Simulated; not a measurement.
# From LDA to G0W0: CsH (rocksalt (001) film, 2 layers)

How far does one-shot GW move the LDA gap of CsH (rocksalt (001) film, 2 layers)?

Calculated with an electronic-structure code; LDA, then G0W0 on it, plane waves, PAW.

### Step 1. Starting point

The cell holds 4 atoms: 2 Cs and 2 H. Its edges and angles: a = 4.509 Å, b = 4.509 Å, c = 33.600 Å, α = 90.0°, β = 90.0°, γ = 90.0°. It derives from CsH. Vacuum lies along c.

As a file:

```cif
data_structure
_symmetry_space_group_name_H-M 'P 1'
_symmetry_Int_Tables_number 1
_cell_length_a 4.5085
_cell_length_b 4.5085
_cell_length_c 33.6000
_cell_angle_alpha 90.000
_cell_angle_beta 90.000
_cell_angle_gamma 90.000
_cell_volume 682.98
loop_
_atom_site_label
_atom_site_type_symbol
_atom_site_fract_x
_atom_site_fract_y
_atom_site_fract_z
_atom_site_occupancy
Cs1 Cs 0.00000 0.00000 0.45256 1
H2 H 0.50000 0.50000 0.45256 1
Cs3 Cs 0.50000 0.50000 0.54744 1
H4 H 0.00000 0.00000 0.54744 1
```

The start is a generated structure, not a measured one. Spin-orbit coupling is left out unless a step names it. The Coulomb interaction is cut off across the vacuum.

The logs state that the PAW files were generated under PBE.

### Step 2. Relaxing the structure

The structure is relaxed first.

This step: DFT, LDA, plane waves, PAW; PAW set soft_1.

File input.yaml:

```yaml
crystal:
  lattice:
    - [4.5085128368, 0.0, 0.0]
    - [0.0, 4.5085128368, 0.0]
    - [0.0, 0.0, 33.6]
  atoms:
    - { symbol: Cs, position: [0.0, 0.0, 0.4525595238] }
    - { symbol: H, position: [0.5, 0.5, 0.4525595238] }
    - { symbol: Cs, position: [0.5, 0.5, 0.5474404762] }
    - { symbol: H, position: [0.0, 0.0, 0.5474404762] }
  periodic: [true, true, false]
kpoints:
  mp_grid: { grid: [6, 6, 1] }
hamiltonian:
  xc: lda
  pseudopotentials: { kind: paw, paw: { folder: soft_1 }, xc_functional: pbe }
scf:
  occupations: { method: fermi_dirac, width: 0.02 }
relax:
  f_tol: 0.02
  max_steps: 100
output:
  write_density: true
  write_potential: true
  elf: true
  volumetric_format: npy
```

Launch:

```sh
$ dft run input.yaml --threads 2 --pin off --max-ram 92160MiB --backend cuda --events-out ev --progress --plain --runs-dir out --devices 1 --max-vram 13GiB
```

Numbers of over 12 decimals in the logs are rounded to 6 here.

The program printed:

```text
GPUs: using 1 of 1 available (devices: 1).
Engine: dft, x86_64-unknown-linux-gnu
Pseudopotentials: kind: paw
Pseudopotential: Cs, paw, valence charge 9, recommended cutoff 420 eV (normal), soft_1/Cs.paw
Pseudopotential: H, paw, valence charge 1, recommended cutoff 420 eV (normal), soft_1/H.paw
Functional definition: SPW92
  exchange = slater_x
  correlation = pw_c
device memory: the entry about to start is reckoned to put 2.0 GiB on a device that reports 50.2 GiB free (of which the cap on the GPU budget leaves the run 13.0 GiB)
GPU FFT provider: cuFFT
GPU libraries: cuBLAS 13.8.2, cuFFT 12.4.0, cuSOLVER 12.3.4
Crystal: 4 atoms, lattice volume = 682.977 Å³
Basis set: ecut = 420 eV, 13409 PW (Γ)
Bands: 14, of which v1, the nominal top of the filled ones, is band 10 counted from 1 (9 counted from 0)
Symmetry: 16 space group operations
Space group: P4/nmm (ITA 129), of the structure as read, at distance tolerance 8.8e-5 Å
k-points: 10 of 36
Non-local potential: Cs, projectors of the file, l = 0: 3, l = 1: 2, l = 2: 2, l = 3: 2
Non-local potential: H, projectors of the file, l = 0: 2, l = 1: 1
PAW form: soft (Blöchl's): semilocal exchange-correlation on the pseudo side does not see the compensation charge
PAW frozen core: Cs, regenerated for the run's functional, and the local potential with it (the file was generated under x = pbe(κ = 0.804, μ = 0.219515), c = pbe(β = 0.066725))
PAW one-centre angular grid: Cs, 194 points (default); XC on 64 Gauss nodes
PAW one-centre angular grid: H, 110 points (default); XC on 64 Gauss nodes
Initial density: superposition of atomic densities (neutral atoms: chi_scale 0, normalization atom)
Initial wavefunctions: pseudopotential atomic-orbital guess
GPU buffer pool allocated for 230400 grid points (all kernels)
GPU transforms: local potential and band sums: pruned to the plane-wave sphere, on 32×32×225
Functional: x = slater, c = lda
SCF iter   1: F=—  HF=-11043.478305 eV  |F-HF|=—  |Δ(HF+E_count)|=         —  Δρ=1.83e-2  dr2=4.82e0  ethr=3.10e-3  ⟨swp⟩=16.8  Hψ=1700  notcnv=0
preconditioner: auto → Resta (q_TF=auto, 1.515 Å⁻¹)  ε∞=1.3  [insulator: Δε(μ)=4.307 eV  Ē_g=10.126 eV  σ=0.020 eV  W_gap=1.00  n_scr=44 (ndim 8)  ℏωp=5.7 eV  f_vac=0.696  D(μ)=0.00/eV (n_scr^D=0)  ε∞_Penn≈1.3  vacuum switching on, ρ_ref=7.4e-3 e/Å³]
SCF iter   2: F=—  HF=-11041.657009 eV  |F-HF|=—  |Δ(HF+E_count)|=    1.82e0  Δρ=3.69e-3  dr2=2.65e-1  ethr=3.10e-3  ⟨swp⟩=3.6  Hψ=382  notcnv=0
SCF iter   3: F=—  HF=-11041.601424 eV  |F-HF|=—  |Δ(HF+E_count)|=   5.56e-2  Δρ=2.08e-3  dr2=2.51e-2  ethr=1.33e-3  ⟨swp⟩=2.6  Hψ=284  notcnv=0
SCF iter   4: F=—  HF=-11041.604848 eV  |F-HF|=—  |Δ(HF+E_count)|=   3.42e-3  Δρ=4.37e-4  dr2=4.27e-3  ethr=1.25e-4  ⟨swp⟩=5.0  Hψ=325  notcnv=0
SCF iter   5: F=—  HF=-11041.604042 eV  |F-HF|=—  |Δ(HF+E_count)|=   8.06e-4  Δρ=1.07e-4  dr2=1.44e-4  ethr=2.14e-5  ⟨swp⟩=3.7  Hψ=360  notcnv=0
SCF iter   6: F=-11041.604031 eV  HF=-11041.604032 eV  |F-HF|=9.23e-7  |Δ(HF+E_count)|=   9.72e-6  Δρ=2.10e-5  dr2=4.84e-6  ethr=5.00e-8  ⟨swp⟩=11.6  Hψ=1343  notcnv=0
SCF 1 converged in 6 iterations: F = -11041.604031 eV  dr2 = 4.84e-6
  greatest PAW one-centre occupation: 0.928 electrons in one spin orbital (limit 2), on the Cs atom at site 2 (counted from 0), in its partial waves of l = 0
relax step   1: F+E_penalty+E_count = -11041.60403133 eV  Δ(F+E_penalty+E_count) = +0.000e0 eV  max|allowed force component| = 1.605e-1 eV/Å  Δτ_max = 0.0000 Å  (6 SCF iters, dr2 threshold 1.00e-5 eV, accepted)
[...]
relax step   2: F+E_penalty+E_count = -11041.63991184 eV  Δ(F+E_penalty+E_count) = -3.588e-2 eV  max|allowed force component| = 9.460e-2 eV/Å  Δτ_max = 0.1958 Å  (5 SCF iters, dr2 threshold 1.61e-6 eV, accepted)
[...]
relax step   3: F+E_penalty+E_count = -11041.63760198 eV  Δ(F+E_penalty+E_count) = +2.310e-3 eV  max|allowed force component| = 1.195e-1 eV/Å  Δτ_max = 0.1141 Å  (5 SCF iters, dr2 threshold 5.59e-7 eV, rejected (line search))
[...]
relax step   4: F+E_penalty+E_count = -11041.64517669 eV  Δ(F+E_penalty+E_count) = -5.265e-3 eV  max|allowed force component| = 5.050e-3 eV/Å  Δτ_max = 0.0528 Å  (5 SCF iters, accepted)
device memory: the entry about to start is reckoned to put 1.9 GiB on a device that reports 50.1 GiB free (of which the cap on the GPU budget leaves the run 13.0 GiB)
NSCF: frozen V_eff on 10 k-points, pencils in batches of 32, up to order 56
the band table was solved once a step of the walk had ended and its energy, with any forces and stress, was formed, with the checks that follow a solve (1536 applications of the Hamiltonian). They found nothing against the state; the energy, forces and stress were not computed again (output.eigenvalues in the input reference)
WARN: The output density's exchange-correlation potential varies sharply where the density is thin. Do not read a vacuum level from v_tot or v_xc, or from such a field of the output density. On a cell that repeats whose density bears no net charge and no dipole along the vacuum's axis use v_es (v_loc + v_h of the components); under efield.dipole_correction with no amplitude use v_es + v_field, which holds any externa [...]
SCF converged after 5 iterations
Free energy (F): -11041.645177 eV
Harris-Foulkes:  -11041.645177 eV  (|F-HF|=1.45e-8)
Internal energy: -11041.645177 eV  (E = F + TS)
E sigma→0 (E₀):  -11041.645177 eV
Fermi energy:    -2.120923 eV
--- Per-component energies (eV) ---
  E_band       = -253.961860
  E_kinetic    = 312.392000
  E_local      = -12190.612243  (includes V_loc(G=0)·N_el)
  E_nonlocal   = 51.040671
  E_hartree    = 5945.333280
  E_xc         = -372.658668
  E_vxc        = -297.182823  (∫ρ·V_xc dr)
  E_paw        = -9793.862917  (= ΣΔE_a)
  E_vpaw       = -20.259322  (= ΣTr[D̂ρ^β])
  E_aug_tail   = -0.001613  (compensation charges beyond the density's cutoff)
  E_ewald      = 5006.183193
  E_core_change = 0.541119  (= ΣΔE_core)
  E_smearing   = -0.000000  (= −TS)
  E_closure    = -0.000000  (closes the sum)
  Σ components = -11041.645177   (vs F -11041.645177, Δ=0.00e0)
--- Forces (eV/Å), atoms counted from 1 ---
  atom   1  Cs    -0.00000000     0.00000000     0.00460580
  atom   2  H      0.00000000     0.00000000     0.00505010
  atom   3  Cs    -0.00000000     0.00000000    -0.00460580
  atom   4  H      0.00000000     0.00000000    -0.00505010
  max |Σ_I F_I| component: 2.57e-27 eV/Å
--- Band table (eV; the first three rows and the last of 10) ---
  k-point 0: bands = [... 6 lower, -11.2873, -11.2873, -4.6894, -4.2804, -0.8605 (-0.8606°), -0.5498 (-0.5505°), -0.0508, 0.2964]
  k-point 1: bands = [... 6 lower, -11.3997, -11.2878, -4.4225, -4.0626, -0.7785 (-0.7785°), -0.3904 (-0.3909°), 0.0990, 0.4853]
  k-point 2: bands = [... 6 lower, -11.3855, -11.2975, -3.8290, -3.5996, -0.7991 (-0.7991°), -0.1171 (-0.1171°), 0.0469, 0.3010]
  k-point 9: bands = [... 6 lower, -11.6019, -11.6019, -4.1338, -4.1338, 0.1345, 0.1345, 1.4764, 1.4764]
  ° read free of the cell's end (the report's vacuum.weakly_bound_levels)
--- Relaxed structure (4 steps of the walk, 3 accepted, 0 SCFs on fresh bases) ---
  F+E_penalty+E_count = -11041.64517669 eV   max|allowed force component| = 5.050e-3 eV/Å
  cell:  # Å, volume = 682.9767 Å³
    - [4.5085128368, 0.0, 0.0]
    - [0.0, 4.5085128368, 0.0]
    - [0.0, 0.0, 33.6]
  atoms:
    - { symbol: Cs, position: [0, 0, 0.454557] }
    - { symbol: H, position: [0.5, 0.5, 0.458224] }
    - { symbol: Cs, position: [0.5, 0.5, 0.545443] }
    - { symbol: H, position: [0, 0, 0.541776] }
```

Wall time 6.5 s (1 × NVIDIA H100 80GB HBM3 (shared by 6 runs) with 2 threads of AMD EPYC 7R13 (Zen 3), shared host); peak memory 1 GiB.

Relaxation path:

```csv
step,energy less that of the first step (eV),largest force component (eV/Å)
1,0.0000,0.1605
2,-0.0359,0.0946
3,-0.0336,0.1195
4,-0.0411,0.0050
```

Relaxation step 3 was tried and not accepted.

Forces are held to the 16 operations that the run works with; a distortion that breaks them can't arise in this run.

The atoms that moved most (Å):

```csv
atom,dx,dy,dz,length
H2,0.000,0.000,0.190,0.190
H4,0.000,0.000,-0.190,0.190
Cs3,0.000,0.000,-0.067,0.067
Cs1,0.000,0.000,0.067,0.067
```

The relaxed structure:

```xyz
4
Lattice="4.5085 0.0000 0.0000 0.0000 4.5085 0.0000 0.0000 0.0000 33.6000" Properties=species:S:1:pos:R:3
Cs    0.0000    0.0000   15.2731
H     2.2543    2.2543   15.3963
Cs    2.2543    2.2543   18.3269
H     0.0000    0.0000   18.2037
```

The program's warnings for this run: xc potential rough in thin density.

### Step 3. Bands along the symmetry lines

Levels along a band path and on the mesh show where this functional puts the band edges.

The cell differs from the one that the last finished run ended in (c 33.600 → 29.300 Å).

File input.yaml:

```yaml
crystal:
  lattice:
    - [4.5085128368, 0.0, 0.0]
    - [0.0, 4.5085128368, 0.0]
    - [0.0, 0.0, 29.3]
  atoms:
    - { symbol: Cs, position: [0.0, 0.0, 0.4478882943] }
    - { symbol: H, position: [0.5, 0.5, 0.4520930611] }
    - { symbol: Cs, position: [0.5, 0.5, 0.5521117057] }
    - { symbol: H, position: [0.0, 0.0, 0.5479069389] }
  periodic: [true, true, false]
kpoints:
  mp_grid: { grid: [4, 4, 1] }
  band_path:
    path: [[0, 0, 0], [0.5, 0, 0], [0.5, 0.5, 0], [0, 0.5, 0], [0, 0, 0]]
    npoints: 10
hamiltonian:
  xc: lda
  pseudopotentials: { kind: paw, paw: { folder: soft_1 }, xc_functional: pbe }
scf:
  occupations: { method: fermi_dirac, width: 0.02 }
  n_extra_bands: 5
output:
  eigenvalues: true
  forces: true
  stress: true
  write_density: true
  write_potential: true
  elf: true
  volumetric_format: npy
```

The program printed:

```text
[...]
GPUs: using 1 of 1 available (devices: 1).
[...]
GPU FFT provider: cuFFT
GPU libraries: cuBLAS 13.8.2, cuFFT 12.4.0, cuSOLVER 12.3.4
Crystal: 4 atoms, lattice volume = 595.572 Å³
Basis set: ecut = 420 eV, 11681 PW (Γ)
Bands: 15, of which v1, the nominal top of the filled ones, is band 10 counted from 1 (9 counted from 0)
Symmetry: 16 space group operations
[...]
k-points: 6 of 16
[...]
GPU buffer pool allocated for 204800 grid points (all kernels)
[...]
SCF iter   1: F=—  HF=-11043.618140 eV  |F-HF|=—  |Δ(HF+E_count)|=         —  Δρ=1.99e-2  dr2=5.07e0  ethr=3.10e-3  ⟨swp⟩=15.0  Hψ=982  notcnv=0
[...]
SCF iter   8: F=-11041.644074 eV  HF=-11041.644074 eV  |F-HF|=3.05e-9  |Δ(HF+E_count)|=   1.44e-8  Δρ=5.03e-7  dr2=5.14e-9  ethr=5.00e-10  ⟨swp⟩=22.7  Hψ=1029  notcnv=0
SCF 1 converged in 8 iterations: F = -11041.644074 eV  dr2 = 5.14e-9
[...]
NSCF: frozen V_eff on 41 k-points
[...]
SCF converged after 8 iterations
Free energy (F): -11041.644074 eV
[...]
Internal energy: -11041.644074 eV  (E = F + TS)
E sigma→0 (E₀):  -11041.644074 eV
Fermi energy:    -2.118051 eV
[...]
--- Forces (eV/Å), atoms counted from 1 ---
  atom   1  Cs     0.00000000     0.00000000     0.00313372
  atom   2  H      0.00000000     0.00000000     0.00635170
  atom   3  Cs     0.00000000     0.00000000    -0.00313372
  atom   4  H      0.00000000     0.00000000    -0.00635170
  max |Σ_I F_I| component: 8.67e-19 eV/Å
--- 2D stress c σ (N/m, compression-positive) ---
       -1.119999       0.000000       0.000000
        0.000000      -1.119999       0.000000
        0.000000       0.000000       0.000000
  P = ½ c Tr σ = -1.1200 N/m
--- Band table (eV; the first three rows and the last of 6) ---
  k-point 0: bands = [... 6 lower, -11.2870, -11.2870, -4.6882, -4.2791, -0.8596 (-0.8604°), -0.5469 (-0.5501°), -0.0503 (-0.0502°), 0.4879, ... 1 higher]
  k-point 1: bands = [... 6 lower, -11.4141, -11.2902, -4.1396, -3.8355, -0.7475 (-0.7476°), -0.2031 (-0.2049°), 0.1842 (0.1809°), 0.4334, ... 1 higher]
  k-point 2: bands = [... 6 lower, -11.3302, -11.3302, -3.3996, -3.3996, -0.8036, -0.8036, 0.4412, 0.4412, ... 1 higher]
  k-point 5: bands = [... 6 lower, -11.6016, -11.6016, -4.1325, -4.1325, 0.1350, 0.1350, 1.4767, 1.4767, ... 1 higher]
  ° read free of the cell's end (the report's vacuum.weakly_bound_levels)
```

Elapsed: 9.9 s, on 1 × NVIDIA H100 80GB HBM3 (shared by 6 runs) with 2 threads; peak memory 1 GiB; 10 s of CPU time.

Reading the cycles: dr2 is the Hartree energy of the density residual (eV), the measure of convergence; HF is the Harris–Foulkes estimate of the energy, which meets the free energy F at convergence.

This step gave:

| Quantity | Value |
| --- | --- |
| filled bands | 10 |
| gap | 2.530 eV |
| valence top at | k = (0.450, 0.000, 0.000) |
| conduction bottom at | k = (0.450, 0.000, 0.000) |
| least direct gap | 2.530 eV |
| cell height | 29.30 Å |
| thickness between outer atoms | 3.054 Å |
| ionisation potential (top face) | 3.393 eV |
| electron affinity (top face) | 0.8626 eV |

Over mesh and path the gap is 2.530 eV, direct, at k = (0.450, 0.000, 0.000). On the 4×4×1 mesh alone the same run gives 2.540 eV, so that mesh misses an edge of LDA: 2.540 − 2.530 = +0.010 eV. The program's warnings for this run: xc potential rough in thin density.

Electronic bands along the path, in eV, zero at the top of the highest nominally filled band:

```csv
point,band 7,band 8,band 9,band 10,band 11,band 12,band 13,band 14
Γ,-7.89,-7.89,-1.30,-0.89,2.53,2.85,3.34,3.88
halfway,-8.02,-7.90,-0.75,-0.44,2.65,3.19,3.58,3.83
X,-7.94,-7.94,-0.01,-0.01,2.59,2.59,3.83,3.83
halfway,-8.09,-8.09,-0.40,-0.40,3.25,3.25,4.21,4.21
S,-8.21,-8.21,-0.74,-0.74,3.53,3.53,4.87,4.87
halfway,-8.09,-8.09,-0.40,-0.40,3.25,3.25,4.21,4.21
Y,-7.94,-7.94,-0.01,-0.01,2.59,2.59,3.83,3.83
halfway,-8.02,-7.90,-0.75,-0.44,2.65,3.19,3.58,3.83
Γ,-7.89,-7.89,-1.30,-0.89,2.53,2.85,3.34,3.88
```

The electronic bands as a text plot (rows in eV, shown from -8.0 to 4.0 only):

```
    3.7 |++++ +++++++++++++      ++++++++       ++++++++++++  +++
    3.2 |+++++++++++        +++++        +++++        +++++++++++
    2.7 |+++++++++++++++++++                  +++++++++++++++++++
    2.2 |
    1.7 |
    1.2 |
    0.7 |
    0.2 |            *                              *
   -0.3 |      ****************            ****************
   -0.8 |*********             ************             *********
   -1.3 |*****                                              *****
   -1.8 |
   -2.3 |
   -2.8 |
   -3.3 |
   -3.8 |
   -4.3 |
   -4.8 |
   -5.3 |
   -5.8 |
   -6.3 |
   -6.8 |
   -7.3 |
   -7.8 |******************                     *****************
         Γ             X             S             Y            Γ
```

Valence density in the ca plane at fractional y = 0.000, with atoms of Cs and H within 0.2 Å of it. It is the smooth field of the valence electrons, not physical close to the nuclei.

Ten steps, logarithmic in the rise over the least value, from '0' (-0.2 e/Å³) to '9' (1.2 e/Å³), each cell a mean:
```
55555555555555555679987998667898666555555555
55555555555555555668999987666777666555555555
55555555555555555667888876666666665555555555
55555555555555555566677666666666655555555555
55555555555555555556666665556666655555555555
55555555555555555555566655555666555555555555
55555555555555555555666665555666555555555555
55555555555555555556666666566666655555555555
55555555555555555566778766666666665555555555
55555555555555555667899987666676665555555555
55555555555555555678999997667887666555555555
55555555555555556679960998667998766555555555
```
Columns run along c (16.0 Å, from fractional 0.18 to 0.72 of the cell), rows up along a (4.5 Å). Atoms in or near the plane, at fractional coordinates: Cs at (0.45, 0.00), H at (0.55, 0.00).

ELF in the ca plane at fractional y = 0.000, with atoms of Cs and H within 0.2 Å of it. It is the smooth field of the valence electrons, not physical close to the nuclei.

Ten even steps from '0' (0.00 × 1e-1) to '9' (9.99 × 1e-1), each cell a mean:
```
00000000000000002578843786149999999975200000
00000000000000001468888885139999998642000000
00000000000000000146888862027888754210000000
00000000000000000013455420002332110000000000
00000000000000000000011000000000000000000000
00000000000000000000000000000000000000000000
00000000000000000000000000000000000000000000
00000000000000000001233210000110000000000000
00000000000000000125677751014665431100000000
00000000000000000367888874038999986421000000
00000000000000002578866886149999999863100000
00000000000000002588721686249999999985200000
```
Columns run along c (16.0 Å, from fractional 0.18 to 0.72 of the cell), rows up along a (4.5 Å). Atoms in or near the plane, at fractional coordinates: Cs at (0.45, 0.00), H at (0.55, 0.00).

(Continued in part 2 of 2.)

[Paths, hosts, dates, memory and timing lines, banners, echoed tables and standing remarks are left out of the program output.]

[Logs are printed without paths, hosts, clocks, repeated set-up lines and the standing remarks that a program may print on its own settings, such as how far it seeks lower states.]

[Runs of the session that timed out or met a known fault of the program may be left out.]

[Cells called generated may have been cut or substituted from an entry of the Crystallography Open Database or the Materials Project.]

[Hosts, paths, dates, database ids (printed as entryN), source tags and the programs' standing remarks are cut or masked in the printed files.]
